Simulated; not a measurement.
# Phonons of Hf2Nb in the C11b ordering

The plan: relax Hf2Nb in the C11b ordering, check its phonons, and, if the lattice is stable, compute its Eliashberg function and ρ(T).

Program: an electronic-structure code. Level of theory: DFT PBE, scalar-relativistic, plane waves, PAW. Results are calculated unless marked as measured.

Most raw output is cut from this account.

The structure was built from a prototype and need not be the compound's stable phase.

### Step 1. Starting point

Symmetry: I4/mmm, No. 139, tetragonal system. Conventional cell: a = 3.473 Å, b = 3.473 Å, c = 10.420 Å, α = 90.00°, β = 90.00°, γ = 90.00°. Nearest to Nb lie 8 Hf at 3.01 Å. Nearest to Hf lie 4 Hf at 3.01 Å and 4 Nb at 3.01 Å. Farther neighbours are not listed.

As a file:

```cif
data_structure
_symmetry_space_group_name_H-M 'P 1'
_symmetry_Int_Tables_number 1
_cell_length_a 3.4735
_cell_length_b 3.4735
_cell_length_c 5.7601
_cell_angle_alpha 72.452
_cell_angle_beta 72.452
_cell_angle_gamma 90.000
_cell_volume 62.86
loop_
_atom_site_label
_atom_site_type_symbol
_atom_site_fract_x
_atom_site_fract_y
_atom_site_fract_z
_atom_site_occupancy
Nb1 Nb 0.00000 0.00000 0.00000 1
Hf2 Hf 0.66667 0.66667 0.66667 1
Hf3 Hf 0.33333 0.33333 0.33333 1
```

### Step 2. Rough relaxation

Large forces or a large pressure at the start call for a first relaxation with loose thresholds.

File input.yaml:

```yaml
crystal:
  lattice:
    - [3.47349, 0.0, 0.0]
    - [0.0, 3.47349, 0.0]
    - [1.73675, 1.73675, 5.21024]
  atoms:
    - { symbol: Nb, position: [0.0, 0.0, 0.0] }
    - { symbol: Hf, position: [0.66666667, 0.66666667, 0.66666667] }
    - { symbol: Hf, position: [0.33333333, 0.33333333, 0.33333333] }
kpoints:
  mp_grid: { grid: [6, 6, 6] }
hamiltonian:
  xc: pbe
scf:
  occupations: { method: gaussian, width: 0.1 }
output:
  forces: true
  stress: true
  eigenvalues: true
relax:
  adjacent_minimum: "off"
  f_tol: 0.05
  max_steps: 80
  cell: { stress_tol: 0.5 }
```

Command:

```console
$ dft run input.yaml --threads 4 --pin off --max-ram 8192MiB --backend cpu --events-out ev --progress --plain --runs-dir out
```

Elapsed: 4.3 s, on 4 threads of AMD EPYC 7R13 (Zen 3), shared host; peak memory 0.49 GiB; 15 s of CPU time.

The steps of the relaxation:

| step | energy less that of the first step (eV) | largest force component (eV/Å) | pressure (GPa) | volume (Å³) |
| --- | --- | --- | --- | --- |
| 1 | 0.0000 | 1.3296 | -1.13 | 62.86 |
| 2 | -0.1174 | 0.8709 | 3.27 | 61.93 |
| 3 | -0.1779 | 0.1061 | -1.35 | 63.46 |
| 4 | -0.1816 | 0.0158 | -0.03 | 62.79 |
| 5* | -0.1816 | 0.0158 | -0.03 | 62.79 |

Relaxation steps marked * repeat the geometry before them on a plane-wave basis chosen anew for their cell, so energy and pressure can jump there.

The run keeps the 16 symmetry operations that it works with, so distortions that break them were not tested.

| conventional cell, symmetrised | before | after | change |
| --- | --- | --- | --- |
| a (Å) | 3.473 | 3.484 | +0.3 % |
| b (Å) | 3.473 | 3.484 | +0.3 % |
| c (Å) | 10.420 | 10.348 | -0.7 % |
| volume (Å³/atom) | 20.95 | 20.93 | -0.1 % |

The atoms that moved most (Å, as changes of fractional coordinates times the final cell):

| atom | dx | dy | dz | length |
| --- | --- | --- | --- | --- |
| Hf2 | 0.000 | 0.000 | 0.127 | 0.127 |
| Hf3 | 0.000 | 0.000 | -0.127 | 0.127 |

The relaxed structure:

```xyz
3
Lattice="3.4835 0.0000 0.0000 0.0000 3.4835 0.0000 1.7418 1.7418 5.1742" Properties=species:S:1:pos:R:3 pbc="T T T"
Nb    0.0000    0.0000    0.0000
Hf    3.4835    3.4835    3.5766
Hf    1.7418    1.7418    1.5975
```

Numbers from this step:

* pressure: -0.02961 GPa
* volume per atom: 20.93 Å³
* metallic on mesh: yes
* gap on the k-mesh: 0 eV

The largest force is now 0.016 eV/Å and the largest stress component 0.052 GPa.

### Step 3. Relaxation

The structure is brought to rest under this functional.

input.yaml, the sections that differ from step 2:

```yaml
crystal:
  lattice:
    - [3.4835036564, 0.0, -1.6715e-06]
    - [0.0, 3.4835036564, -1.6715e-06]
    - [1.7417543109, 1.7417543109, 5.1741693935]
  atoms:
    - { symbol: Nb, position: [0.0, 0.0, 0.0] }
    - { symbol: Hf, position: [0.6543769494, 0.6543769494, 0.6912461011] }
    - { symbol: Hf, position: [0.3456230506, 0.3456230506, 0.3087538989] }
kpoints:
  mp_grid: { grid: [10, 10, 10] }
relax:
  adjacent_minimum: "off"
  f_tol: 0.005
  max_steps: 80
  cell: { stress_tol: 0.05 }
# hamiltonian, scf, output: as in step 2
```

It took 11 s on 4 threads; peak memory 0.6 GiB; 41 s of CPU time.

Relaxation path:

| step | energy less that of the first step (eV) | largest force component (eV/Å) | pressure (GPa) | volume (Å³) |
| --- | --- | --- | --- | --- |
| 1 | 0.0000 | 0.0173 | -0.17 | 62.79 |
| 2 | -0.0001 | 0.0287 | 0.28 | 62.50 |
| 3 | -0.0003 | 0.0074 | 0.00 | 62.67 |
| 4 | -0.0003 | 0.0002 | 0.00 | 62.67 |
| 5 | -0.0003 | 0.0002 | 0.00 | 62.67 |

The log counts 1 steps on a newly chosen plane-wave basis, not all of them marked here; energy and pressure can jump at such steps.

| conventional cell, symmetrised | before | after | change |
| --- | --- | --- | --- |
| a (Å) | 3.484 | 3.487 | +0.1 % |
| b (Å) | 3.484 | 3.487 | +0.1 % |
| c (Å) | 10.348 | 10.306 | -0.4 % |
| volume (Å³/atom) | 20.93 | 20.89 | -0.2 % |

Final coordinates:

```
Nb Hf
1.0
     3.48742    0.00000    0.00000
     0.00000    3.48742    0.00000
     1.74371    1.74371    5.15323
Nb Hf
1 2
Direct
  0.00000 0.00000 0.00000
  0.65461 0.65461 0.69077
  0.34539 0.34539 0.30923
```

Numbers from this step:

```
pressure        : -6.76e-4 GPa
volume per atom : 20.89 Å³
```

The largest force is now 2.0e-4 eV/Å and the largest stress component 0.022 GPa.

### Step 4. Tight relaxation

Residual forces and stress shift phonon frequencies, so the cell is relaxed again, with tight thresholds and the mesh and smearing of this input.

File input.yaml:

```yaml
crystal:
  lattice:
    - [3.4874186841, 0.0, -1.6734e-06]
    - [0.0, 3.4874186841, -1.6734e-06]
    - [1.7437118147, 1.7437118147, 5.1532324127]
  atoms:
    - { symbol: Nb, position: [0.0, 0.0, 0.0] }
    - { symbol: Hf, position: [0.6546133321, 0.6546133321, 0.6907733358] }
    - { symbol: Hf, position: [0.3453866679, 0.3453866679, 0.3092266642] }
kpoints:
  mp_grid: { grid: [8, 8, 8] }
hamiltonian:
  xc: pbe
scf:
  occupations: { method: methfessel_paxton, width: 0.2 }
output:
  forces: true
  stress: true
  eigenvalues: true
relax:
  adjacent_minimum: "off"
  f_tol: 0.001
  max_steps: 60
  cell: { stress_tol: 0.01 }
```

Run time: 8 s. Hardware: 4 threads; peak memory 0.55 GiB; 29 s of CPU time.

Relaxation path:

| step | energy less that of the first step (eV) | largest force component (eV/Å) | pressure (GPa) | volume (Å³) |
| --- | --- | --- | --- | --- |
| 1 | 0.0000 | 0.0203 | -0.07 | 62.67 |
| 2 | 0.0001 | 0.0371 | 0.13 | 62.61 |
| 3 | -0.0001 | 0.0008 | 0.00 | 62.65 |
| 4 | -0.0001 | 0.0019 | 0.01 | 62.65 |
| 5 | -0.0001 | 0.0000 | 0.00 | 62.65 |
| 6 | -0.0001 | 0.0000 | 0.00 | 62.65 |

The log counts 1 steps on a newly chosen plane-wave basis, not all of them marked here; energy and pressure can jump at such steps. Relaxation step 2 was tried and not accepted.

| conventional cell, symmetrised | before | after | change |
| --- | --- | --- | --- |
| a (Å) | 3.487 | 3.484 | -0.1 % |
| b (Å) | 3.487 | 3.484 | -0.1 % |
| c (Å) | 10.306 | 10.321 | +0.1 % |
| volume (Å³/atom) | 20.89 | 20.88 | -0.0 % |

Final coordinates:

```cif
data_structure
_symmetry_space_group_name_H-M 'P 1'
_symmetry_Int_Tables_number 1
_cell_length_a 3.4844
_cell_length_b 3.4844
_cell_length_c 5.7183
_cell_angle_alpha 72.262
_cell_angle_beta 72.262
_cell_angle_gamma 90.000
_cell_volume 62.65
loop_
_atom_site_label
_atom_site_type_symbol
_atom_site_fract_x
_atom_site_fract_y
_atom_site_fract_z
_atom_site_occupancy
Nb1 Nb 0.00000 0.00000 0.00000 1
Hf2 Hf 0.65444 0.65444 0.69111 1
Hf3 Hf 0.34556 0.34556 0.30889 1
```

Numbers from this step:

| Item | Value |
| --- | --- |
| pressure | 3.30e-4 GPa |
| volume per atom | 20.88 Å³ |

The largest force is now 3.6e-6 eV/Å and the largest stress component 0.0046 GPa, small enough for phonons.

### Step 5. Phonons by linear response: q 2×2×2, k 6×6×6

Before any scattering is computed, the phonons show whether the structure is a minimum.

File input.yaml:

```yaml
crystal:
  lattice:
    - [3.4844027032, 0.0, -1.6719e-06]
    - [0.0, 3.4844027032, -1.6719e-06]
    - [1.7422038277, 1.7422038277, 5.1602896066]
  atoms:
    - { symbol: Nb, position: [0.0, 0.0, 0.0] }
    - { symbol: Hf, position: [0.6544430537, 0.6544430537, 0.6911138926] }
    - { symbol: Hf, position: [0.3455569463, 0.3455569463, 0.3088861074] }
kpoints:
  mp_grid: { grid: [6, 6, 6] }
hamiltonian:
  xc: pbe
scf:
  occupations: { method: methfessel_paxton, width: 0.2 }
output:
  eigenvalues: true
phonons:
  method: dfpt
  qmesh: [2, 2, 2]
  temperatures: { t_max: 1000, t_step: 50 }
  qpath:
    path:
      - [[0.0, 0.0, 0.0], [0.5, 0.5, 0.5], [0.5, 0.5, 0.75], [0.5, 0.0, 0.5], [0.0, 0.0, 0.0], [0.0, 0.0, 0.5], [0.44300743, 0.0, 0.72150371]]
      - [[0.55699257, 0.0, 0.27849629], [0.0, 0.0, 0.0]]
      - [[0.5, 0.5, 0.5], [0.55699257, 0.44300743, 0.5]]
      - [[0.44300743, 0.44300743, 0.94300743], [0.0, 0.0, 0.5]]
    npoints: 10
```

Wall time 68 s (4 threads); peak memory 1.1 GiB.

Numbers from this step:

| Quantity | Value |
| --- | --- |
| share of imaginary modes in the plain interpolation between solved wavevectors | 0.0842 |
| highest frequency, solved or plainly interpolated | 156.4 cm⁻¹ |

Solved on the 2×2×2 mesh alone; all other wavevectors are interpolated. The phonon branches at the labelled points (cm⁻¹):

| point | branch 1 | branch 2 | branch 3 | branch 4 | branch 5 | branch 6 | branch 7 | branch 8 | branch 9 |
| --- | --- | --- | --- | --- | --- | --- | --- | --- | --- |
| Γ | 0 | 0 | 0 | 98 | 98 | 106 | 136 | 156 | 156 |
| halfway | -37 | 44 | 65 | 75 | 80 | 97 | 107 | 142 | 144 |
| X | -100 | 18 | 38 | 46 | 57 | 90 | 109 | 121 | 136 |
| halfway | -99 | 22 | 35 | 48 | 55 | 84 | 112 | 123 | 134 |
| P | -98 | 29 | 29 | 52 | 52 | 80 | 115 | 129 | 129 |
| halfway | -78 | 62 | 66 | 69 | 72 | 85 | 102 | 134 | 135 |
| N | -59 | 63 | 86 | 88 | 92 | 95 | 97 | 138 | 142 |
| halfway | 38 | 53 | 53 | 66 | 97 | 106 | 114 | 148 | 151 |
| Γ | 0 | 0 | 0 | 98 | 98 | 106 | 136 | 156 | 156 |
| halfway | 25 | 25 | 51 | 87 | 87 | 108 | 134 | 151 | 151 |
| M | 56 | 56 | 60 | 60 | 84 | 97 | 135 | 147 | 147 |
| halfway | 5 | 46 | 72 | 74 | 86 | 98 | 128 | 143 | 143 |
| S | -64 | 53 | 86 | 89 | 89 | 99 | 111 | 134 | 140 |
| jump to S0 | -64 | 53 | 86 | 89 | 89 | 99 | 111 | 134 | 140 |
| halfway | 38 | 56 | 57 | 64 | 98 | 107 | 108 | 146 | 152 |
| Γ | 0 | 0 | 0 | 98 | 98 | 106 | 136 | 156 | 156 |
| jump to X | -100 | 18 | 38 | 46 | 57 | 90 | 109 | 121 | 136 |
| halfway | -100 | 21 | 39 | 48 | 57 | 90 | 108 | 121 | 136 |
| R | -98 | 29 | 41 | 52 | 57 | 92 | 105 | 122 | 137 |
| jump to G | -98 | 29 | 41 | 52 | 57 | 92 | 105 | 122 | 137 |
| halfway | -47 | 60 | 65 | 68 | 81 | 99 | 119 | 130 | 146 |
| M | 56 | 56 | 60 | 60 | 84 | 97 | 135 | 147 | 147 |

Lowest modes at the softest wavevector of the mesh. The modes at q = (0.500, 0.500, 0.000) (shares of kinetic energy by element, %) (negative means imaginary):

| mode | frequency (cm⁻¹) | Nb % | Hf % |
| --- | --- | --- | --- |
| 1 | -100.4 | 90 | 10 |
| 2 | 17.7 | 0 | 100 |
| 3 | 37.8 | 0 | 100 |
| 4 | 45.8 | 22 | 78 |
| 5 | 56.6 | 17 | 83 |
| 6 | 90.1 | 10 | 90 |

Displacements in mode 1 (-100.4 cm⁻¹), the largest set to 1, in the home cell:
```
Nb1  0.00  0.00  1.00
Hf2  0.00  0.00 -0.17
Hf3  0.00  0.00 -0.17
```

Displacements in mode 6 (90.1 cm⁻¹), the largest set to 1, in the home cell:
```
Nb1  0.00  0.00 -0.64
Hf2  0.00  0.00 -1.00
Hf3  0.00  0.00 -1.00
```

Among the solved wavevectors the lowest mode, translations apart, is -100 cm⁻¹, imaginary.

### Step 6. Phonons by linear response: q 2×2×2, k 6×6×6 (run 2)

The next rung's rule gives the same meshes for this cell, so the phonon run is repeated as it was and tests nothing new.

input.yaml is that of step 5.

It took 66 s on 4 threads; peak memory 1.1 GiB; 4.1 min of CPU time.

Solved on the 2×2×2 mesh alone; all other wavevectors are interpolated. Phonon branches along the path, in cm⁻¹:

(Unchanged from step 5.)

Lowest modes at the softest wavevector of the mesh. The modes at q = (0.500, 0.500, 0.000) (shares of kinetic energy by element, %) (negative means imaginary):

| mode | frequency (cm⁻¹) | Nb % | Hf % |
| --- | --- | --- | --- |
| 1 | -100.4 | 90 | 10 |
| 2 | 17.7 | 0 | 100 |
| 3 | 37.8 | 0 | 100 |
| 4 | 45.8 | 22 | 78 |
| 5 | 56.6 | 17 | 83 |
| 6 | 90.1 | 10 | 90 |

Phonopy on the run's constants, 17x17x11 mesh, Gaussian sigma 2.0 cm⁻¹. Table of modes by wavenumber; read off at these points; values in 1/cm⁻¹/cell:

| wavenumber (cm⁻¹) | Hf | Nb |
| --- | --- | --- |
| -105.0 | 7.1e-6 | 4.9e-5 |
| -100.0 | 3.3e-4 | 0.00297 |
| -95.0 | 0.00102 | 0.00714 |
| -90.0 | 0.00155 | 0.00745 |
| -85.0 | 0.00219 | 0.00739 |
| -80.0 | 0.00290 | 0.00779 |
| -75.0 | 0.00335 | 0.00708 |
| -70.0 | 0.00474 | 0.00808 |
| -65.0 | 0.00737 | 0.00983 |
| -60.0 | 0.00736 | 0.00901 |
| -55.0 | 0.00547 | 0.00608 |
| -50.0 | 0.00415 | 0.00505 |
| -45.0 | 0.00307 | 0.00340 |
| -40.0 | 0.00317 | 0.00302 |
| -35.0 | 0.00268 | 0.00274 |
| -30.0 | 0.00241 | 0.00258 |
| -25.0 | 0.00115 | 0.00112 |
| -20.0 | 0.00194 | 0.00140 |
| -15.0 | 0.00143 | 0.00100 |
| -10.0 | 6.0e-4 | 4.2e-4 |
| -5.0 | 2.8e-4 | 1.9e-4 |
| 0.0 | 1.8e-4 | 7.3e-5 |
| 5.0 | 8.0e-4 | 6.8e-4 |
| 10.0 | 0.00171 | 0.00111 |
| 15.0 | 0.00293 | 0.00111 |
| 20.0 | 0.00757 | 0.00254 |
| 25.0 | 0.0106 | 0.00389 |
| 30.0 | 0.0117 | 0.00376 |
| 35.0 | 0.0130 | 0.00261 |
| 40.0 | 0.0167 | 0.00302 |
| 45.0 | 0.0274 | 0.00591 |
| 50.0 | 0.0557 | 0.0118 |
| 55.0 | 0.0626 | 0.0127 |
| 60.0 | 0.0796 | 0.0122 |
| 65.0 | 0.0756 | 0.00966 |
| 70.0 | 0.0684 | 0.00752 |
| 75.0 | 0.0681 | 0.00662 |
| 80.0 | 0.0964 | 0.00892 |
| 82.7 | 0.109 | 0.0107 |
| 85.0 | 0.102 | 0.00956 |
| 90.0 | 0.0753 | 0.00661 |
| 95.0 | 0.0780 | 0.00859 |
| 96.9 | 0.0851 | 0.0126 |
| 100.0 | 0.0697 | 0.0187 |
| 105.0 | 0.0530 | 0.0242 |
| 105.7 | 0.0525 | 0.0246 |
| 110.0 | 0.0279 | 0.0139 |
| 115.0 | 0.0127 | 0.00666 |
| 120.0 | 0.00965 | 0.00688 |
| 125.0 | 0.0140 | 0.0183 |
| 130.0 | 0.0185 | 0.0335 |
| 135.0 | 0.0219 | 0.0603 |
| 135.7 | 0.0220 | 0.0647 |
| 140.0 | 0.0211 | 0.0833 |
| 141.0 | 0.0209 | 0.0863 |
| 145.0 | 0.0215 | 0.0711 |
| 150.0 | 0.0124 | 0.0368 |
| 155.0 | 0.00367 | 0.0124 |
| 160.0 | 1.2e-4 | 4.5e-4 |
| 165.0 | 0 | 0 |

No LO-TO term; unit eigenvectors of the mass-weighted matrix. The modes at Γ (shares of kinetic energy by element, %):

| mode | frequency (cm⁻¹) | symmetry | Nb % | Hf % |
| --- | --- | --- | --- | --- |
| 1 | 0.0 | unnamed | 21 | 79 |
| 2 | 0.0 | unnamed | 21 | 79 |
| 3 | 0.0 | unnamed | 21 | 79 |
| 4 | 97.7 | Eg | 0 | 100 |
| 5 | 97.7 | Eg | 0 | 100 |
| 6 | 105.8 | A2u | 79 | 21 |
| 7 | 135.6 | A1g | 0 | 100 |
| 8 | 156.4 | Eu | 79 | 21 |
| 9 | 156.4 | Eu | 79 | 21 |

Displacements in mode 5 (97.7 cm⁻¹), the largest set to 1:
```
Nb1  0.00  0.00  0.00
Hf2  0.00  1.00  0.00
Hf3  0.00 -1.00  0.00
```

Displacements in mode 9 (156.4 cm⁻¹), the largest set to 1:
```
Nb1 -0.03  1.00  0.00
Hf2  0.01 -0.26  0.00
Hf3  0.01 -0.26  0.00
```

Among the solved wavevectors the lowest mode, translations apart, is -100 cm⁻¹, imaginary.

### Step 7. Phonons: Fermi–Dirac smearing of 0.3 eV

The phonons are repeated on the same meshes with a wide Fermi–Dirac smearing, to see whether the soft mode comes from sharp features of the Fermi surface.

Changes to input.yaml since step 6:

```diff
@@ -14,3 +14,3 @@
 scf:
-  occupations: { method: methfessel_paxton, width: 0.2 }
+  occupations: { method: fermi_dirac, width: 0.3 }
 output:
```

Elapsed: 71 s, on 4 threads; peak memory 1.2 GiB.

Numbers from this step:

```
zero point energy                                                              : 0.05734 eV/cell
share of imaginary modes in the plain interpolation between solved wavevectors : 0.001
highest frequency, solved or plainly interpolated                              : 165.5 cm⁻¹
Debye temperature (second moment)                                              : 204 K
```

Solved on the 2×2×2 mesh alone; all other wavevectors are interpolated. The phonon branches at the labelled points (cm⁻¹):

| point | branch 1 | branch 2 | branch 3 | branch 4 | branch 5 | branch 6 | branch 7 | branch 8 | branch 9 |
| --- | --- | --- | --- | --- | --- | --- | --- | --- | --- |
| Γ | 0 | 0 | 0 | 107 | 107 | 135 | 143 | 164 | 164 |
| halfway | 45 | 72 | 75 | 87 | 105 | 112 | 127 | 154 | 158 |
| X | 53 | 72 | 72 | 75 | 90 | 115 | 116 | 144 | 149 |
| halfway | 54 | 65 | 79 | 79 | 89 | 105 | 123 | 145 | 148 |
| P | 59 | 59 | 85 | 85 | 86 | 96 | 126 | 147 | 147 |
| halfway | 51 | 73 | 75 | 92 | 101 | 110 | 118 | 149 | 153 |
| N | 33 | 75 | 91 | 98 | 101 | 111 | 127 | 151 | 157 |
| halfway | 46 | 53 | 74 | 83 | 107 | 118 | 136 | 160 | 163 |
| Γ | 0 | 0 | 0 | 107 | 107 | 135 | 143 | 164 | 164 |
| halfway | 30 | 30 | 50 | 95 | 95 | 123 | 148 | 165 | 165 |
| M | 60 | 60 | 68 | 68 | 87 | 100 | 151 | 166 | 166 |
| halfway | 35 | 64 | 76 | 84 | 97 | 109 | 142 | 158 | 162 |
| S | -4 | 73 | 95 | 98 | 100 | 116 | 128 | 150 | 155 |
| jump to S0 | -4 | 73 | 95 | 98 | 100 | 116 | 128 | 150 | 155 |
| halfway | 56 | 59 | 74 | 80 | 109 | 113 | 136 | 160 | 162 |
| Γ | 0 | 0 | 0 | 107 | 107 | 135 | 143 | 164 | 164 |
| jump to X | 53 | 72 | 72 | 75 | 90 | 115 | 116 | 144 | 149 |
| halfway | 54 | 72 | 72 | 74 | 92 | 115 | 116 | 144 | 149 |
| R | 59 | 69 | 73 | 73 | 94 | 113 | 117 | 145 | 150 |
| jump to G | 59 | 69 | 73 | 73 | 94 | 113 | 117 | 145 | 150 |
| halfway | 38 | 73 | 75 | 80 | 100 | 111 | 137 | 149 | 162 |
| M | 60 | 60 | 68 | 68 | 87 | 100 | 151 | 166 | 166 |

Lowest modes at the softest wavevector of the mesh. The modes at q = (0.000, 0.500, 0.500) (shares of kinetic energy by element, %):

| mode | frequency (cm⁻¹) | Nb % | Hf % |
| --- | --- | --- | --- |
| 1 | 32.8 | 37 | 63 |
| 2 | 74.6 | 0 | 100 |
| 3 | 91.2 | 0 | 100 |
| 4 | 98.3 | 31 | 69 |
| 5 | 101.3 | 2 | 98 |
| 6 | 111.3 | 0 | 100 |

Displacements in mode 1 (32.8 cm⁻¹), the largest set to 1, in the home cell:
```
Nb1 0.00 0.24 1.00
Hf2 0.00 0.61 0.30
Hf3 0.00 0.61 0.30
```

Displacements in mode 2 (74.6 cm⁻¹), the largest set to 1, in the home cell:
```
Nb1  0.00  0.00  0.00
Hf2  0.00  0.60 -1.00
Hf3  0.00 -0.60  1.00
```

Among the solved wavevectors the lowest mode, translations apart, is 32.8 cm⁻¹, so these are real on this k mesh.

For the highest frequency, solved or plainly interpolated, step 5 gave 156 cm⁻¹; this run, with occupations Fermi-Dirac and smearing width 0.3 eV, gives 166 cm⁻¹ (+6 %).

### Step 8. Summary of results

| Property | Result |
| --- | --- |
| phonon run of the rows without a label of their own | PBE, q 2×2×2, k 6×6×6 |
| softest mode on the q mesh | -100 cm⁻¹ at q = (0.5, 0.5, 0) |
| highest frequency, solved or plainly interpolated | 156 cm⁻¹ |

**Reading.** The lattice is dynamically unstable at this level: a mode at q = (0.5, 0.5, 0) is imaginary, 100i cm⁻¹, so no harmonic coupling constant or resistivity is defined for this structure. These meshes are coarse, and single modes of a metal can move by tens of cm⁻¹ with the k mesh. Spin–orbit coupling, left out here, matters for Hf. The structure was built by hand as an ordered model, and its stability against other phases was not tested.

[Logs are printed without paths, hosts, clocks, repeated set-up lines and the standing remarks that a program may print on its own settings, such as how far it seeks lower states.]

[Hosts, paths, dates, database ids (printed as entryN), source tags and the programs' standing remarks are cut or masked in the printed files.]
